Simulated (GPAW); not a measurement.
# Work function of 2H-TaOSe monolayer at several levels

How far do functional and basis move the work function of 2H-TaOSe monolayer?

Program: GPAW 26.7.0. Level of theory: GPAW, PAW setups; layer in a repeated cell with vacuum, relaxation of atoms and in-plane cell, in the first sound run; inputs show where later runs differ. Results are calculated unless marked as measured.

## Step 1: The structure

The cell holds 3 atoms: 1 Se, 1 Ta and 1 O. Its edges and angles: a = 3.247 Å, b = 3.247 Å, c = 19.182 Å, α = 90.0°, β = 90.0°, γ = 120.0°. Vacuum lies along c.

## Step 2: Relaxing the atoms

The atoms are relaxed first, since the surface dipole, and with it the work function, follows the positions of the outer layers.

Contents of run.py:

```python
import json
import numpy as np
from ase import Atoms
from ase.filters import FrechetCellFilter
from ase.optimize import BFGS
from gpaw import GPAW, PW

slab = Atoms(
    ['Se', 'Ta', 'O'],
    positions=[
        [-0.00000, 1.87469, 8.00000],
        [0.00000, 0.00000, 10.01197],
        [-0.00000, 1.87469, 11.18229]],
    cell=[[3.24706, 0.0, 0.0], [-1.62353, 2.81204, 0.0], [0.0, 0.0, 19.1823]],
    pbc=[True, True, True])

slab.calc = GPAW(mode=PW(600), xc='PBE', kpts={'size': (12, 12, 1), 'gamma': True},
                 occupations={'name': 'fermi-dirac', 'width': 0.05}, nbands='160%',
                 convergence={'density': 1e-05}, maxiter=200,
                 symmetry={'tolerance': 1e-3}, txt='slab.txt')
result = {}
# The in-plane cell is free; stress needs a cell that repeats along all three vectors
path = []
opt = BFGS(FrechetCellFilter(slab, mask=[1, 1, 0, 0, 0, 1]), maxstep=0.2)
opt.attach(lambda: path.append((slab.get_potential_energy(), slab.positions.tolist(), slab.get_forces().tolist())))
result['relaxed'] = bool(opt.run(fmax=0.02, steps=45))
result['path'] = path
result['cell'] = slab.cell.tolist()
print('in-plane lattice', slab.cell.cellpar().round(4)[[0, 1, 5]])
energy = slab.get_potential_energy()
fermi = slab.calc.get_fermi_level()
v = slab.calc.get_electrostatic_potential().mean((0, 1)) - fermi
n = slab.calc.get_pseudo_density().mean((0, 1))
L = slab.cell[2, 2]
z = np.arange(len(v)) * L / len(v)
low, high = slab.positions[:, 2].min(), slab.positions[:, 2].max()
below, above = np.interp([low - 5.8, high + 5.8], z, v)
slopes = [np.interp(x, z, np.gradient(v, z)) for x in (low - 5.8, high + 5.8)]
eps = np.array([[slab.calc.get_eigenvalues(k, s) for k in range(len(slab.calc.get_ibz_k_points()))]
                for s in range(slab.calc.get_number_of_spins())]) - fermi
top, bottom = eps[eps < 0].max(), eps[eps > 0].min()
dipole = slab.get_dipole_moment()[2]
print(f'energy {energy:.4f} eV, Fermi level {fermi:.4f} eV, dipole {dipole:.5f} e A')
print(f'potential 5.8 A off the faces, from the Fermi level: lower {below:.4f} eV, upper {above:.4f} eV')
print(f'slope of the potential there: lower {slopes[0]:.5f}, upper {slopes[1]:.5f} eV/A')
print(f'nearest levels on the mesh: {top:.4f} and {bottom:.4f} eV')
print('magnetic moment', round(slab.get_magnetic_moment(), 3))
result.update(energy=energy, fermi=fermi, dipole=dipole, below=below, above=above, slopes=slopes, edges=[top, bottom],
              z=z.tolist(), v=v.tolist(), n=n.tolist(), positions=slab.positions.tolist(),
              forces=slab.get_forces(apply_constraint=False).tolist(), moments=slab.get_magnetic_moments().tolist())
json.dump(result, open('result.json', 'w'))
```

Run with:

```bash
OMP_NUM_THREADS=1 OPENBLAS_NUM_THREADS=1 python run.py
```

The log of the run:

```text
Step          Energy          fmax
BFGS:    0      -22.325688        2.698197
BFGS:    1      -22.537044        2.276203
BFGS:    2      -22.772344        1.010026
BFGS:    3      -22.836372        0.348418
BFGS:    4      -22.840424        0.213957
BFGS:    5      -22.845686        0.200531
BFGS:    6      -22.851744        0.107420
BFGS:    7      -22.854764        0.047604
BFGS:    8      -22.855456        0.009884
in-plane lattice [  3.1997   3.1997 120.    ]
energy -22.8370 eV, Fermi level -1.4088 eV, dipole -0.02776 e A
potential 5.8 A off the faces, from the Fermi level: lower 5.2576 eV, upper 5.3974 eV
slope of the potential there: lower -0.02975, upper -0.02929 eV/A
nearest levels on the mesh: -0.0098 and 0.0028 eV
magnetic moment 0.0
```

Elapsed: 6 min, on 1 thread of Arm Neoverse V1, shared host; peak memory 0.39 GiB.

Numbers from this step:

| Quantity | Value |
| --- | --- |
| dipole along the normal | -0.02776 e·Å |
| levels nearest the Fermi level on the mesh | -0.009841, 0.002841 eV from the Fermi level |

Table of electrostatic potential energy of an electron (without an applied field's), less the Fermi level, planar mean by z:

| z (Å) | electrostatic potential energy of an electron (without an applied field's), less the Fermi level, planar mean (eV) |
| --- | --- |
| 0 | 5.33 |
| 1 | 5.30 |
| 2 | 5.27 |
| 3 | 5.24 |
| 4 | 5.21 |
| 5 | 5.18 |
| 6 | 5.07 |
| 7 | 3.47 |
| 8 | -18.5 |
| 9 | -4.48 |
| 10 | -23.0 |
| 11 | -11.8 |
| 12 | 4.78 |
| 13 | 5.49 |
| 14 | 5.48 |
| 15 | 5.45 |
| 16 | 5.42 |
| 17 | 5.39 |
| 18 | 5.36 |
| 19 | 5.33 |

The pseudo valence density, planar mean by z:

z (Å), pseudo valence density, planar mean (e/Å³) and a bar from the least value:
```
     0.00       0.00 
     0.51       0.00 
     1.03       0.00 
     1.54       0.00 
     2.06       0.00 
     2.57       0.00 
     3.08       0.00 
     3.60       0.00 
     4.11       0.00 
     4.62       0.00 
     5.14       0.00 
     5.65       0.00 
     6.17       0.01 
     6.68       0.03 #
     7.19       0.14 ####
     7.71       0.40 ###########
     8.22       0.23 #######
     8.73       0.47 #############
     9.25       0.43 ############
     9.76       1.07 ##############################
    10.28       1.07 ##############################
    10.79       0.85 ########################
    11.30       0.62 #################
    11.82       0.11 ###
    12.33       0.02 
    12.85       0.00 
    13.36       0.00 
    13.87       0.00 
    14.39       0.00 
    14.90       0.00 
    15.41       0.00 
    15.93       0.00 
    16.44       0.00 
    16.96       0.00 
    17.47       0.00 
    17.98       0.00 
    18.50       0.00 
    19.01       0.00
```

The relaxation lowered the energy of the cell by 0.533 eV (energies extrapolated to zero smearing; the optimiser's log prints free energies). The largest force left on a free atom is 0.0099 eV/Å.

## Step 3: Plane waves, PBE

The work function is the vacuum plateau of the electrostatic potential less the Fermi level; a dipole layer lets the two faces have plateaus of their own.

This step: GPAW, PAW setups; slab in vacuum (GPAW 26.7.0).

The cell differs from the one that the last finished run ended in (c 19.182 → 18.845 Å).

Changes to run.py since step 2:

```diff
@@ -3,4 +3,2 @@
 from ase import Atoms
-from ase.filters import FrechetCellFilter
-from ase.optimize import BFGS
 from gpaw import GPAW, PW
@@ -10,21 +8,14 @@
     positions=[
-        [-0.00000, 1.87469, 8.00000],
-        [0.00000, 0.00000, 10.01197],
-        [-0.00000, 1.87469, 11.18229]],
-    cell=[[3.24706, 0.0, 0.0], [-1.62353, 2.81204, 0.0], [0.0, 0.0, 19.1823]],
-    pbc=[True, True, True])
+        [0.00000, 1.84736, 8.00000],
+        [-0.00000, -0.00000, 9.81421],
+        [0.00000, 1.84736, 10.84518]],
+    cell=[[3.19973, 0.0, 0.0], [-1.59987, 2.77105, 0.0], [0.0, 0.0, 18.8452]],
+    pbc=[True, True, False])
 
-slab.calc = GPAW(mode=PW(600), xc='PBE', kpts={'size': (12, 12, 1), 'gamma': True},
+slab.calc = GPAW(mode=PW(500), xc='PBE', kpts={'size': (12, 12, 1), 'gamma': True},
                  occupations={'name': 'fermi-dirac', 'width': 0.05}, nbands='160%',
                  convergence={'density': 1e-05}, maxiter=200,
+                 poissonsolver={'dipolelayer': 'xy'},
                  symmetry={'tolerance': 1e-3}, txt='slab.txt')
 result = {}
-# The in-plane cell is free; stress needs a cell that repeats along all three vectors
-path = []
-opt = BFGS(FrechetCellFilter(slab, mask=[1, 1, 0, 0, 0, 1]), maxstep=0.2)
-opt.attach(lambda: path.append((slab.get_potential_energy(), slab.positions.tolist(), slab.get_forces().tolist())))
-result['relaxed'] = bool(opt.run(fmax=0.02, steps=45))
-result['path'] = path
-result['cell'] = slab.cell.tolist()
-print('in-plane lattice', slab.cell.cellpar().round(4)[[0, 1, 5]])
 energy = slab.get_potential_energy()
```

The log of the run:

```text
energy -22.4908 eV, Fermi level -1.3418 eV, dipole -0.02094 e A
potential 5.8 A off the faces, from the Fermi level: lower 5.1202 eV, upper 5.5469 eV
slope of the potential there: lower -0.00004, upper 0.00006 eV/A
nearest levels on the mesh: -0.0101 and 0.0021 eV
magnetic moment 0.0
```

Run time: 46 s. Hardware: 1 thread; peak memory 0.22 GiB.

Numbers from this step:

| Item | Value |
| --- | --- |
| dipole along the normal | -0.02094 e·Å |
| levels nearest the Fermi level on the mesh | -0.01008, 0.002064 eV from the Fermi level |
| upper work function | 5.547 eV |
| lower work function | 5.120 eV |

Table of electrostatic potential energy of an electron (without an applied field's), less the Fermi level, planar mean by z:

| z (Å) | electrostatic potential energy of an electron (without an applied field's), less the Fermi level, planar mean (eV) |
| --- | --- |
| 0.0 | 5.33 |
| 0.5 | 5.12 |
| 1.0 | 5.12 |
| 1.5 | 5.12 |
| 2.0 | 5.12 |
| 2.5 | 5.12 |
| 3.0 | 5.12 |
| 3.5 | 5.12 |
| 4.0 | 5.12 |
| 4.5 | 5.12 |
| 5.0 | 5.11 |
| 5.5 | 5.09 |
| 6.0 | 4.99 |
| 6.5 | 4.50 |
| 7.0 | 2.27 |
| 7.5 | -6.81 |
| 8.0 | -21.8 |
| 8.5 | -8.53 |
| 9.0 | -5.67 |
| 9.5 | -17.9 |
| 10.0 | -21.3 |
| 10.5 | -11.5 |
| 11.0 | -7.94 |
| 11.5 | 3.07 |
| 12.0 | 5.14 |
| 12.5 | 5.48 |
| 13.0 | 5.53 |
| 13.5 | 5.54 |
| 14.0 | 5.55 |
| 14.5 | 5.55 |
| 15.0 | 5.55 |
| 15.5 | 5.55 |
| 16.0 | 5.55 |
| 16.5 | 5.55 |
| 17.0 | 5.55 |
| 17.5 | 5.55 |
| 18.0 | 5.55 |
| 18.5 | 5.52 |

The pseudo valence density, planar mean oscillates, so the rows of the table below give means over windows of 0.5 Å about each position, cut where the curve ends. Its maxima inside the range that stand out by 2 % of the span (Å: e/Å³): 7.69: 0.391, 8.46: 0.485, 9.81: 1.33, 10.77: 0.898. Its minima: 8.08: 0.252, 8.85: 0.407, 10.38: 0.796.

Table of pseudo valence density, planar mean by z; means over each step:

| z (Å) | pseudo valence density, planar mean (e/Å³) |
| --- | --- |
| 4.5 | 8.0e-5 |
| 5.0 | 3.7e-4 |
| 5.5 | 0.00167 |
| 6.0 | 0.00819 |
| 6.5 | 0.0365 |
| 7.0 | 0.151 |
| 7.5 | 0.343 |
| 8.0 | 0.302 |
| 8.5 | 0.449 |
| 9.0 | 0.448 |
| 9.5 | 0.923 |
| 10.0 | 1.14 |
| 10.5 | 0.847 |
| 11.0 | 0.717 |
| 11.5 | 0.228 |
| 12.0 | 0.0346 |
| 12.5 | 0.00577 |
| 13.0 | 9.8e-4 |
| 13.5 | 1.7e-4 |
| 14.0 | 3.3e-5 |

The potential is flat to 5.6e-5 eV/Å where it is read, so the vacuum is wide enough.

## Step 4: Self-consistent run: xc = "RPBE"

The same geometry under RPBE, to see how far the functional moves the levels against the vacuum.

Changes to run.py since step 3:

```diff
@@ -14,3 +14,3 @@
 
-slab.calc = GPAW(mode=PW(500), xc='PBE', kpts={'size': (12, 12, 1), 'gamma': True},
+slab.calc = GPAW(mode=PW(500), xc='RPBE', kpts={'size': (12, 12, 1), 'gamma': True},
                  occupations={'name': 'fermi-dirac', 'width': 0.05}, nbands='160%',
```

The log of the run:

```text
energy -21.3104 eV, Fermi level -1.2078 eV, dipole -0.01874 e A
potential 5.8 A off the faces, from the Fermi level: lower 5.0042 eV, upper 5.3861 eV
slope of the potential there: lower -0.00004, upper 0.00006 eV/A
nearest levels on the mesh: -0.0103 and 0.0022 eV
magnetic moment 0.0
```

Elapsed: 46 s, on 1 thread; peak memory 0.22 GiB.

Numbers from this step:

```
dipole along the normal                    : -0.01874 e·Å
levels nearest the Fermi level on the mesh : -0.01032, 0.002184 eV from the Fermi level
upper work function                        : 5.386 eV
lower work function                        : 5.004 eV
```

Table of electrostatic potential energy of an electron (without an applied field's), less the Fermi level, planar mean by z:

| z (Å) | electrostatic potential energy of an electron (without an applied field's), less the Fermi level, planar mean (eV) |
| --- | --- |
| 0.0 | 5.20 |
| 0.5 | 5.00 |
| 1.0 | 5.00 |
| 1.5 | 5.00 |
| 2.0 | 5.00 |
| 2.5 | 5.00 |
| 3.0 | 5.00 |
| 3.5 | 5.00 |
| 4.0 | 5.00 |
| 4.5 | 5.00 |
| 5.0 | 5.00 |
| 5.5 | 4.97 |
| 6.0 | 4.87 |
| 6.5 | 4.38 |
| 7.0 | 2.17 |
| 7.5 | -6.91 |
| 8.0 | -21.9 |
| 8.5 | -8.63 |
| 9.0 | -5.78 |
| 9.5 | -18.0 |
| 10.0 | -21.4 |
| 10.5 | -11.7 |
| 11.0 | -8.09 |
| 11.5 | 2.91 |
| 12.0 | 4.98 |
| 12.5 | 5.31 |
| 13.0 | 5.37 |
| 13.5 | 5.38 |
| 14.0 | 5.38 |
| 14.5 | 5.39 |
| 15.0 | 5.39 |
| 15.5 | 5.39 |
| 16.0 | 5.39 |
| 16.5 | 5.39 |
| 17.0 | 5.39 |
| 17.5 | 5.39 |
| 18.0 | 5.39 |
| 18.5 | 5.36 |

Table of pseudo valence density, planar mean by z:

| z (Å) | pseudo valence density, planar mean (e/Å³) |
| --- | --- |
| 0.00 | 0 |
| 0.58 | 0 |
| 0.96 | 0 |
| 1.54 | 0 |
| 1.92 | 1.4e-6 |
| 2.50 | 0 |
| 3.08 | 2.6e-6 |
| 3.46 | 5.1e-6 |
| 4.04 | 1.7e-5 |
| 4.62 | 1.1e-4 |
| 5.00 | 3.4e-4 |
| 5.58 | 0.00189 |
| 5.96 | 0.00602 |
| 6.54 | 0.0358 |
| 7.12 | 0.186 |
| 7.50 | 0.385 |
| 8.08 | 0.252 |
| 8.65 | 0.447 |
| 9.04 | 0.419 |
| 9.61 | 1.13 |
| 10.00 | 1.21 |
| 10.58 | 0.834 |
| 11.15 | 0.579 |
| 11.54 | 0.161 |
| 12.11 | 0.0183 |
| 12.69 | 0.00241 |
| 13.08 | 6.3e-4 |
| 13.65 | 9.0e-5 |
| 14.04 | 2.6e-5 |
| 14.61 | 4.0e-6 |
| 15.19 | 0 |
| 15.58 | 0 |
| 16.15 | 0 |
| 16.73 | 0 |
| 17.11 | 0 |
| 17.69 | 0 |
| 18.08 | 0 |
| 18.65 | 0 |

Force by atom:

| atom | x (eV/Å) | y (eV/Å) | z (eV/Å) | size |
| --- | --- | --- | --- | --- |
| Se1 | 0.000 | 0.000 | -0.217 | 0.217 |
| Ta2 | 0.000 | 0.000 | -0.123 | 0.123 |
| O3 | 0.000 | 0.000 | 0.298 | 0.298 |

The upper face's work function is 5.386 eV, against 5.547 eV in the first plane-wave PBE run at this geometry.

## Step 5: Self-consistent run: xc = "LDA"

The same geometry under LDA, to see how far the functional moves the levels against the vacuum.

Changes to run.py since step 4:

```diff
@@ -14,3 +14,3 @@
 
-slab.calc = GPAW(mode=PW(500), xc='RPBE', kpts={'size': (12, 12, 1), 'gamma': True},
+slab.calc = GPAW(mode=PW(500), xc='LDA', kpts={'size': (12, 12, 1), 'gamma': True},
                  occupations={'name': 'fermi-dirac', 'width': 0.05}, nbands='160%',
```

The log of the run:

```text
energy -25.0156 eV, Fermi level -1.6977 eV, dipole -0.02612 e A
potential 5.8 A off the faces, from the Fermi level: lower 5.4188 eV, upper 5.9513 eV
slope of the potential there: lower -0.00004, upper 0.00006 eV/A
nearest levels on the mesh: -0.0026 and 0.0054 eV
magnetic moment 0.0
```

The job ended after 45 s (1 thread; peak memory 0.21 GiB).

This step gave:

- dipole along the normal: -0.02612 e·Å
- levels nearest the Fermi level on the mesh: -0.002613, 0.005437 eV from the Fermi level
- upper work function: 5.951 eV
- lower work function: 5.419 eV

Table of electrostatic potential energy of an electron (without an applied field's), less the Fermi level, planar mean by z:

| z (Å) | electrostatic potential energy of an electron (without an applied field's), less the Fermi level, planar mean (eV) |
| --- | --- |
| 0.0 | 5.69 |
| 0.5 | 5.42 |
| 1.0 | 5.42 |
| 1.5 | 5.42 |
| 2.0 | 5.42 |
| 2.5 | 5.42 |
| 3.0 | 5.42 |
| 3.5 | 5.42 |
| 4.0 | 5.42 |
| 4.5 | 5.42 |
| 5.0 | 5.41 |
| 5.5 | 5.39 |
| 6.0 | 5.29 |
| 6.5 | 4.80 |
| 7.0 | 2.56 |
| 7.5 | -6.49 |
| 8.0 | -21.5 |
| 8.5 | -8.19 |
| 9.0 | -5.31 |
| 9.5 | -17.5 |
| 10.0 | -20.8 |
| 10.5 | -11.1 |
| 11.0 | -7.56 |
| 11.5 | 3.47 |
| 12.0 | 5.55 |
| 12.5 | 5.88 |
| 13.0 | 5.94 |
| 13.5 | 5.95 |
| 14.0 | 5.95 |
| 14.5 | 5.95 |
| 15.0 | 5.95 |
| 15.5 | 5.95 |
| 16.0 | 5.95 |
| 16.5 | 5.95 |
| 17.0 | 5.95 |
| 17.5 | 5.95 |
| 18.0 | 5.95 |
| 18.5 | 5.91 |

The upper face's work function is 5.951 eV, against 5.547 eV in the first plane-wave PBE run at this geometry.

## Step 6: Self-consistent run: xc = "vdW-DF2"

The same geometry under vdW-DF2, to see how far the functional moves the levels against the vacuum (the van der Waals functionals take revPBE setups).

Changes to run.py since step 5:

```diff
@@ -14,3 +14,3 @@
 
-slab.calc = GPAW(mode=PW(500), xc='LDA', kpts={'size': (12, 12, 1), 'gamma': True},
+slab.calc = GPAW(mode=PW(500), xc='vdW-DF2', kpts={'size': (12, 12, 1), 'gamma': True},
                  occupations={'name': 'fermi-dirac', 'width': 0.05}, nbands='160%',
```

The log of the run:

```text
energy -246.2238 eV, Fermi level -1.5973 eV, dipole -0.02703 e A
potential 5.8 A off the faces, from the Fermi level: lower 5.4346 eV, upper 5.9856 eV
slope of the potential there: lower -0.00010, upper 0.00007 eV/A
nearest levels on the mesh: -0.0154 and 0.0063 eV
magnetic moment 0.0
```

The job ended after 58 s (1 thread; peak memory 0.38 GiB).

This step gave:

```
dipole along the normal                    : -0.02703 e·Å
levels nearest the Fermi level on the mesh : -0.01543, 0.006279 eV from the Fermi level
upper work function                        : 5.986 eV
lower work function                        : 5.435 eV
```

The upper face's work function is 5.986 eV, against 5.547 eV in the first plane-wave PBE run at this geometry.

## Step 7: OptPBE vdW: xc = "optPBE-vdW"

The same geometry under optPBE-vdW, to see how far the functional moves the levels against the vacuum (the van der Waals functionals take revPBE setups).

Changes to run.py since step 6:

```diff
@@ -14,3 +14,3 @@
 
-slab.calc = GPAW(mode=PW(500), xc='vdW-DF2', kpts={'size': (12, 12, 1), 'gamma': True},
+slab.calc = GPAW(mode=PW(500), xc='optPBE-vdW', kpts={'size': (12, 12, 1), 'gamma': True},
                  occupations={'name': 'fermi-dirac', 'width': 0.05}, nbands='160%',
```

The log of the run:

```text
energy -53.3944 eV, Fermi level -1.5177 eV, dipole -0.02305 e A
potential 5.8 A off the faces, from the Fermi level: lower 5.3253 eV, upper 5.7952 eV
slope of the potential there: lower -0.00004, upper 0.00006 eV/A
nearest levels on the mesh: -0.0126 and 0.0009 eV
magnetic moment 0.0
```

Elapsed: 59 s, on 1 thread; peak memory 0.38 GiB.

Numbers from this step:

```
dipole along the normal                    : -0.02305 e·Å
levels nearest the Fermi level on the mesh : -0.01260, 8.80e-4 eV from the Fermi level
upper work function                        : 5.795 eV
lower work function                        : 5.325 eV
```

The electrostatic potential energy of an electron (without an applied field's), less the Fermi level, planar mean by z:

| z (Å) | electrostatic potential energy of an electron (without an applied field's), less the Fermi level, planar mean (eV) |
| --- | --- |
| 0 | 5.56 |
| 1 | 5.33 |
| 2 | 5.33 |
| 3 | 5.33 |
| 4 | 5.32 |
| 5 | 5.32 |
| 6 | 5.17 |
| 7 | 2.37 |
| 8 | -21.8 |
| 9 | -5.71 |
| 10 | -21.2 |
| 11 | -7.82 |
| 12 | 5.36 |
| 13 | 5.78 |
| 14 | 5.79 |
| 15 | 5.79 |
| 16 | 5.79 |
| 17 | 5.80 |
| 18 | 5.80 |

The upper face's work function is 5.795 eV, against 5.547 eV in the first plane-wave PBE run at this geometry.

## Step 8: Self-consistent run: xc = "revPBE"

The same geometry under revPBE, to see how far the functional moves the levels against the vacuum.

Changes to run.py since step 7:

```diff
@@ -14,3 +14,3 @@
 
-slab.calc = GPAW(mode=PW(500), xc='optPBE-vdW', kpts={'size': (12, 12, 1), 'gamma': True},
+slab.calc = GPAW(mode=PW(500), xc='revPBE', kpts={'size': (12, 12, 1), 'gamma': True},
                  occupations={'name': 'fermi-dirac', 'width': 0.05}, nbands='160%',
```

The log of the run:

```text
energy -21.4823 eV, Fermi level -1.2240 eV, dipole -0.01900 e A
potential 5.8 A off the faces, from the Fermi level: lower 5.0113 eV, upper 5.3985 eV
slope of the potential there: lower -0.00004, upper 0.00006 eV/A
nearest levels on the mesh: -0.0102 and 0.0020 eV
magnetic moment 0.0
```

It took 46 s on 1 thread; peak memory 0.22 GiB.

Numbers from this step:

* dipole along the normal: -0.01900 e·Å
* levels nearest the Fermi level on the mesh: -0.01018, 0.002036 eV from the Fermi level
* upper work function: 5.399 eV
* lower work function: 5.011 eV

The upper face's work function is 5.399 eV, against 5.547 eV in the first plane-wave PBE run at this geometry.

(Continued in part 2 of 2.)

[Logs are printed without paths, hosts, clocks, repeated set-up lines and the standing remarks that a program may print on its own settings, such as how far it seeks lower states.]

[Hosts, paths, dates, database ids (printed as entryN), source tags and the programs' standing remarks are cut or masked in the printed files.]
